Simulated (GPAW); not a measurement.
# honeycomb PAs monolayer: simulated STM images, part 2 of 2

Aim: Tersoff-Hamann images of honeycomb PAs monolayer at several biases.

GPAW 26.7.0; GPAW, PAW setups; layer in a repeated cell with vacuum, relaxation of atoms and in-plane cell (the session's first sound run).

So far. Step 2 (Relaxing the atoms): The relaxation lowered the energy of the cell by 0.00166 eV (energies extrapolated to zero smearing; the optimiser's log prints free energies). The largest force left on a free atom is 0.013 eV/Å.

## (3) Plane waves, PBE

The work function is the vacuum plateau of the electrostatic potential less the Fermi level; a dipole layer lets the two faces have plateaus of their own.

This step: GPAW, PAW setups; slab in vacuum (GPAW 26.7.0).

run.py

```python
import json
import numpy as np
from ase import Atoms
from ase.dft.stm import STM
from gpaw import GPAW, PW

slab = Atoms(
    ['As', 'P'],
    positions=[
        [1.72905, 0.99826, 8.00000],
        [0.00000, 1.99653, 9.32325]],
    cell=[[3.4581, 0.0, 0.0], [-1.72905, 2.9948, 0.0], [0.0, 0.0, 17.3232]],
    pbc=[True, True, False])

slab.calc = GPAW(mode=PW(400), xc='PBE', kpts={'size': (9, 9, 1), 'gamma': True},
                 occupations={'name': 'fermi-dirac', 'width': 0.05}, nbands='160%',
                 convergence={'density': 1e-05}, maxiter=200,
                 poissonsolver={'dipolelayer': 'xy'},
                 symmetry={'tolerance': 1e-3}, txt='slab.txt')
result = {}
energy = slab.get_potential_energy()
fermi = slab.calc.get_fermi_level()
v = slab.calc.get_electrostatic_potential().mean((0, 1)) - fermi
n = slab.calc.get_pseudo_density().mean((0, 1))
L = slab.cell[2, 2]
z = np.arange(len(v)) * L / len(v)
low, high = slab.positions[:, 2].min(), slab.positions[:, 2].max()
below, above = np.interp([low - 5.8, high + 5.8], z, v)
slopes = [np.interp(x, z, np.gradient(v, z)) for x in (low - 5.8, high + 5.8)]
eps = np.array([[slab.calc.get_eigenvalues(k, s) for k in range(len(slab.calc.get_ibz_k_points()))]
                for s in range(slab.calc.get_number_of_spins())]) - fermi
top, bottom = eps[eps < 0].max(), eps[eps > 0].min()
dipole = slab.get_dipole_moment()[2]
print(f'energy {energy:.4f} eV, Fermi level {fermi:.4f} eV, dipole {dipole:.5f} e A')
print(f'potential 5.8 A off the faces, from the Fermi level: lower {below:.4f} eV, upper {above:.4f} eV')
print(f'slope of the potential there: lower {slopes[0]:.5f}, upper {slopes[1]:.5f} eV/A')
print(f'nearest levels on the mesh: {top:.4f} and {bottom:.4f} eV')
print('magnetic moment', round(slab.get_magnetic_moment(), 3))
result.update(energy=energy, fermi=fermi, dipole=dipole, below=below, above=above, slopes=slopes, edges=[top, bottom],
              z=z.tolist(), v=v.tolist(), n=n.tolist(), positions=slab.positions.tolist(),
              forces=slab.get_forces(apply_constraint=False).tolist(), moments=slab.get_magnetic_moments().tolist())

# Images need the states of the whole zone, up to time reversal
slab.calc = slab.calc.fixed_density(symmetry={'point_group': False}, txt='states.txt', nbands='250%',
                                    convergence={'bands': 'CBM+1.8'})
stm = STM(slab)
result['stm'] = []
for bias in [-2.0, -1.0, 1.5]:
    height = high + 3.5
    current = stm.get_averaged_current(bias, height)
    x, y, h = stm.scan(bias, current)
    i, f = divmod(height / L * stm.ldos.shape[2], 1)
    I = abs((1 - f) * stm.ldos[:, :, int(i)] + f * stm.ldos[:, :, int(i) + 1])
    print(f'bias {bias} V: mean current at 3.5 A {current:.4e}, corrugation {np.ptp(h):.4f} A')
    result['stm'].append(dict(bias=bias, current=current, h=(h - high).tolist(), I=I.tolist()))
json.dump(result, open('result.json', 'w'))
```

Command:

```console
> OMP_NUM_THREADS=1 OPENBLAS_NUM_THREADS=1 python run.py
```

Wall time 15 s (1 thread of Arm Neoverse V2, shared host); peak memory 0.22 GiB.

Numbers from this step:

```
dipole along the normal                    : -0.02833 e·Å
levels nearest the Fermi level on the mesh : -0.9006, 0.9355 eV from the Fermi level
upper work function                        : 5.147 eV
lower work function                        : 4.652 eV
corrugation -2                             : 0.2359 Å
corrugation 1.5                            : 0.1439 Å
upper ionisation energy                    : 6.048 eV
```

Table of electrostatic potential energy of an electron (without an applied field's), less the Fermi level, planar mean by z:

```
z (Å)  electrostatic potential energy of an electron (without an applied field's), less the Fermi level, planar mean (eV)
    0                                                                                                                4.90
    1                                                                                                                4.65
    2                                                                                                                4.65
    3                                                                                                                4.65
    4                                                                                                                4.65
    5                                                                                                                4.64
    6                                                                                                                4.46
    7                                                                                                                1.74
    8                                                                                                               -15.9
    9                                                                                                               -10.6
   10                                                                                                              -0.865
   11                                                                                                                4.78
   12                                                                                                                5.13
   13                                                                                                                5.15
   14                                                                                                                5.15
   15                                                                                                                5.15
   16                                                                                                                5.15
   17                                                                                                                5.11
```

Pseudo valence density, planar mean against z:

```
z (Å)  pseudo valence density, planar mean (e/Å³)
 0.00                                     -1.7e-6
 0.65                                      1.8e-6
 1.08                                      1.8e-6
 1.73                                     -1.8e-6
 2.38                                      2.5e-6
 3.03                                      8.3e-7
 3.46                                      6.7e-6
 4.11                                      5.1e-5
 4.76                                      2.7e-4
 5.41                                     0.00155
 5.85                                     0.00505
 6.50                                      0.0304
 7.15                                       0.158
 7.58                                       0.274
 8.23                                       0.287
 8.88                                       0.399
 9.53                                       0.263
 9.96                                       0.211
10.61                                      0.0488
11.26                                     0.00770
11.69                                     0.00223
12.34                                      3.6e-4
12.99                                      5.8e-5
13.64                                      1.1e-5
14.08                                      4.4e-6
14.72                                     -9.4e-7
15.37                                      1.6e-6
16.02                                     -1.6e-6
16.46                                     -1.6e-6
17.11                                      1.7e-6
```

Tip height over the top atom over a1 and a2. Sample bias -2 V, constant current at the mean current 3.5 Å over the top atom.

Ten even steps from '_' (3.39 Å) to '@' (3.62 Å):
```
....::--++****####****++--::....
..::==++**##%%%%%%##**++==::....
::--++**%%%%@@@@%%%%**++--::....
--++**%%@@@@@@@@@@%%**++--::::::
==**##%%@@@@@@@@%%##**==::::::::
++**%%@@@@@@@@@@%%**++--::..::--
++##%%@@@@@@@@%%##++--::....::--
++##%%%%@@%%%%##++--::..__..::--
++**##%%%%##**++--::..____..::--
++**********++--::..______..::--
==++++++++==--::..________..::--
----==----::::..__________..::::
::::::::::::................::::
........::::::::::::::::::::::..
........::::------------::::....
......::--==++++++++++==--::....
```
Columns: a1 from 0 to 0.938; rows upwards: a2 from 0 to 0.938.

Local density of states summed over the bias window over a1 and a2. Sample bias -2 V, constant height 3.5 Å over the top atom.

Values in units of 1e-5 arbitrary, 16 rows by 16 columns:
```
3.3 3.4 3.6 3.8 4.0 4.3 4.5 4.6 4.6 4.5 4.3 4.0 3.8 3.6 3.4 3.3
3.4 3.6 3.8 4.1 4.4 4.7 4.9 5.0 4.9 4.7 4.4 4.1 3.8 3.6 3.4 3.4
3.5 3.8 4.1 4.5 4.9 5.1 5.3 5.3 5.1 4.9 4.5 4.1 3.8 3.5 3.4 3.4
3.7 4.0 4.4 4.9 5.2 5.5 5.6 5.5 5.2 4.9 4.4 4.0 3.7 3.5 3.4 3.5
3.9 4.3 4.7 5.1 5.5 5.6 5.6 5.5 5.1 4.7 4.3 3.9 3.6 3.4 3.4 3.6
4.0 4.5 4.9 5.3 5.6 5.6 5.6 5.3 4.9 4.5 4.0 3.7 3.4 3.4 3.4 3.7
4.1 4.6 5.0 5.3 5.5 5.5 5.3 5.0 4.6 4.1 3.7 3.4 3.3 3.3 3.4 3.7
4.2 4.6 4.9 5.1 5.2 5.1 4.9 4.6 4.2 3.8 3.5 3.2 3.2 3.2 3.5 3.8
4.1 4.5 4.7 4.9 4.9 4.7 4.5 4.1 3.8 3.5 3.2 3.1 3.1 3.2 3.5 3.8
4.0 4.3 4.4 4.5 4.4 4.3 4.0 3.7 3.5 3.2 3.1 3.0 3.1 3.2 3.5 3.7
3.9 4.0 4.1 4.1 4.0 3.9 3.7 3.4 3.2 3.1 3.0 3.0 3.1 3.2 3.4 3.7
3.7 3.8 3.8 3.8 3.7 3.6 3.4 3.3 3.2 3.1 3.1 3.1 3.2 3.3 3.4 3.6
3.5 3.6 3.6 3.5 3.5 3.4 3.4 3.3 3.2 3.2 3.2 3.2 3.3 3.4 3.4 3.5
3.4 3.4 3.4 3.4 3.4 3.4 3.4 3.4 3.5 3.5 3.5 3.4 3.4 3.4 3.4 3.4
3.3 3.3 3.4 3.4 3.5 3.6 3.7 3.7 3.8 3.8 3.7 3.7 3.6 3.5 3.4 3.4
3.3 3.3 3.4 3.5 3.7 3.9 4.0 4.1 4.2 4.1 4.0 3.9 3.7 3.5 3.4 3.3
```
Columns: a1 from 0 to 0.938; rows upwards: a2 from 0 to 0.938.

Tip height over the top atom over a1 and a2. Sample bias 1.5 V, constant current at the mean current 3.5 Å over the top atom.

Ten even steps from '_' (3.42 Å) to '@' (3.57 Å):
```
@@@@%%##**++========++**##%%@@@@
@@%%%%##**++======++**##%%%%@@@@
%%####**++++====++++**####%%%%%%
##****++++======++++****########
++++++++========++++++++++****++
================================
--================----::::::::--
--====++++++====--::..........::
--==++++++++==--::..________..::
==++******++==--..__________..--
++**####**++==::..________..::==
####%%####++==::..______..::==++
%%%%%%%%##**==::..____..::==**##
@@@@@@%%##**==::......::==**##%%
@@@@@@%%##++==--::::--==++##%%@@
@@@@@@%%##++==------==++##%%@@@@
```
Columns: a1 from 0 to 0.938; rows upwards: a2 from 0 to 0.938.

Local density of states summed over the bias window over a1 and a2. Sample bias 1.5 V, constant height 3.5 Å over the top atom.

Values in units of 1e-5 arbitrary, 16 rows by 16 columns:
```
1.5 1.5 1.4 1.4 1.3 1.3 1.3 1.2 1.2 1.3 1.3 1.3 1.4 1.4 1.5 1.5
1.5 1.4 1.4 1.4 1.3 1.3 1.3 1.3 1.3 1.3 1.3 1.4 1.4 1.4 1.5 1.5
1.4 1.4 1.4 1.3 1.3 1.3 1.3 1.3 1.3 1.3 1.3 1.4 1.4 1.4 1.4 1.4
1.4 1.3 1.3 1.3 1.3 1.3 1.3 1.3 1.3 1.3 1.3 1.3 1.4 1.4 1.4 1.4
1.3 1.3 1.3 1.3 1.3 1.3 1.3 1.3 1.3 1.3 1.3 1.3 1.3 1.3 1.3 1.3
1.3 1.3 1.3 1.3 1.3 1.3 1.3 1.3 1.3 1.3 1.3 1.3 1.3 1.3 1.3 1.3
1.2 1.2 1.3 1.3 1.3 1.3 1.3 1.3 1.2 1.2 1.2 1.2 1.2 1.2 1.2 1.2
1.2 1.2 1.3 1.3 1.3 1.3 1.3 1.2 1.2 1.2 1.2 1.2 1.1 1.2 1.2 1.2
1.2 1.3 1.3 1.3 1.3 1.3 1.3 1.2 1.2 1.2 1.1 1.1 1.1 1.1 1.2 1.2
1.3 1.3 1.3 1.3 1.3 1.3 1.3 1.2 1.2 1.1 1.1 1.1 1.1 1.1 1.2 1.2
1.3 1.3 1.4 1.4 1.3 1.3 1.3 1.2 1.2 1.1 1.1 1.1 1.1 1.2 1.2 1.3
1.4 1.4 1.4 1.4 1.4 1.3 1.3 1.2 1.1 1.1 1.1 1.1 1.1 1.2 1.3 1.3
1.4 1.4 1.4 1.4 1.4 1.3 1.3 1.2 1.2 1.1 1.1 1.2 1.2 1.3 1.3 1.4
1.5 1.5 1.5 1.4 1.4 1.3 1.3 1.2 1.2 1.2 1.2 1.2 1.3 1.3 1.4 1.4
1.5 1.5 1.5 1.4 1.4 1.3 1.3 1.2 1.2 1.2 1.2 1.3 1.3 1.4 1.4 1.5
1.5 1.5 1.5 1.4 1.4 1.3 1.3 1.2 1.2 1.2 1.3 1.3 1.4 1.4 1.5 1.5
```
Columns: a1 from 0 to 0.938; rows upwards: a2 from 0 to 0.938.

The layer is gapped, so the Fermi level lies somewhere inside the gap, set by smearing and numerics, and these work functions are no property of the material; the band edges below the vacuum level are. The potential is flat to 9.0e-6 eV/Å where it is read, so the vacuum is wide enough. At -1 V the search found no usable constant-current contour near the set height, so the printed corrugation is no image; it is left out.

## (4) A changed run

One more run, with changed settings.

run.py, as its differences from that of step 3:

```diff
@@ -3,3 +3,2 @@
 from ase import Atoms
-from ase.dft.stm import STM
 from gpaw import GPAW, PW
@@ -12,3 +11,3 @@
     cell=[[3.4581, 0.0, 0.0], [-1.72905, 2.9948, 0.0], [0.0, 0.0, 17.3232]],
-    pbc=[True, True, False])
+    pbc=[True, True, True])
 
@@ -16,3 +15,3 @@
                  occupations={'name': 'fermi-dirac', 'width': 0.05}, nbands='160%',
-                 convergence={'density': 1e-05}, maxiter=200,
+                 convergence={'density': 1e-05}, maxiter=50,
                  poissonsolver={'dipolelayer': 'xy'},
@@ -41,16 +40,2 @@
               forces=slab.get_forces(apply_constraint=False).tolist(), moments=slab.get_magnetic_moments().tolist())
-
-# Images need the states of the whole zone, up to time reversal
-slab.calc = slab.calc.fixed_density(symmetry={'point_group': False}, txt='states.txt', nbands='250%',
-                                    convergence={'bands': 'CBM+1.8'})
-stm = STM(slab)
-result['stm'] = []
-for bias in [-2.0, -1.0, 1.5]:
-    height = high + 3.5
-    current = stm.get_averaged_current(bias, height)
-    x, y, h = stm.scan(bias, current)
-    i, f = divmod(height / L * stm.ldos.shape[2], 1)
-    I = abs((1 - f) * stm.ldos[:, :, int(i)] + f * stm.ldos[:, :, int(i) + 1])
-    print(f'bias {bias} V: mean current at 3.5 A {current:.4e}, corrugation {np.ptp(h):.4f} A')
-    result['stm'].append(dict(bias=bias, current=current, h=(h - high).tolist(), I=I.tolist()))
 json.dump(result, open('result.json', 'w'))
```

Run time: 0.69 s. Hardware: 1 thread; peak memory 0.12 GiB.

The input was rejected at the start.

The fault put into the input: a dipole layer in a cell that repeats along the normal (pbc_z = true).

## (5) What came out

```yaml
work_function_upper_and_lower_face_fermi_level_placed_in_the_gap_by_the_smearing: 5.147 and 4.652 eV
ionisation_energy_from_the_upper_face_highest_filled_level_on_the_mesh: 6.05 eV
electron_affinity_from_the_upper_face_lowest_empty_kohn_sham_level_on_the_mesh: 4.21 eV
dipole_along_the_normal: -0.0283 e Å
corrugation_at_minus_2_v: 0.236 Å
corrugation_at_1p5_v: 0.144 Å
```

In words: The corrugation at constant current is largest at -2 V, where the tip height varies by 0.24 Å over the cell. Negative sample bias images filled states, positive bias empty ones. The two faces differ by 0.49 eV, the step that the slab's dipole makes (e p/(ε0 A) gives 0.49 eV), so the dipole layer is needed. The levels nearest the Fermi level on the mesh lie 1.84 eV apart, so the slab is gapped there: the smearing puts the Fermi level inside the gap, and from either face the ionisation energy is the work function plus 0.90 eV. Both are Kohn-Sham levels on the mesh, and semilocal gaps are too small, so the affinity tends to come out too large and the ionisation energy too small. The images are of Tersoff-Hamann type: an s-wave tip, no tip-sample forces, heights closer than in a microscope. The relaxation of atoms and cell ran in a fully periodic cell without the dipole layer, so the atoms of this polar layer felt a small spurious field. Biases count from a Fermi level whose place in the gap is arbitrary, so only their reach past the band edges has a meaning. The layer's cell and atoms come from the relaxation; spin-orbit coupling and temperature are left out.

[Logs are printed without paths, hosts, clocks, repeated set-up lines and the standing remarks that a program may print on its own settings, such as how far it seeks lower states.]

[Hosts, paths, dates, database ids (printed as entryN), source tags and the programs' standing remarks are cut or masked in the printed files.]
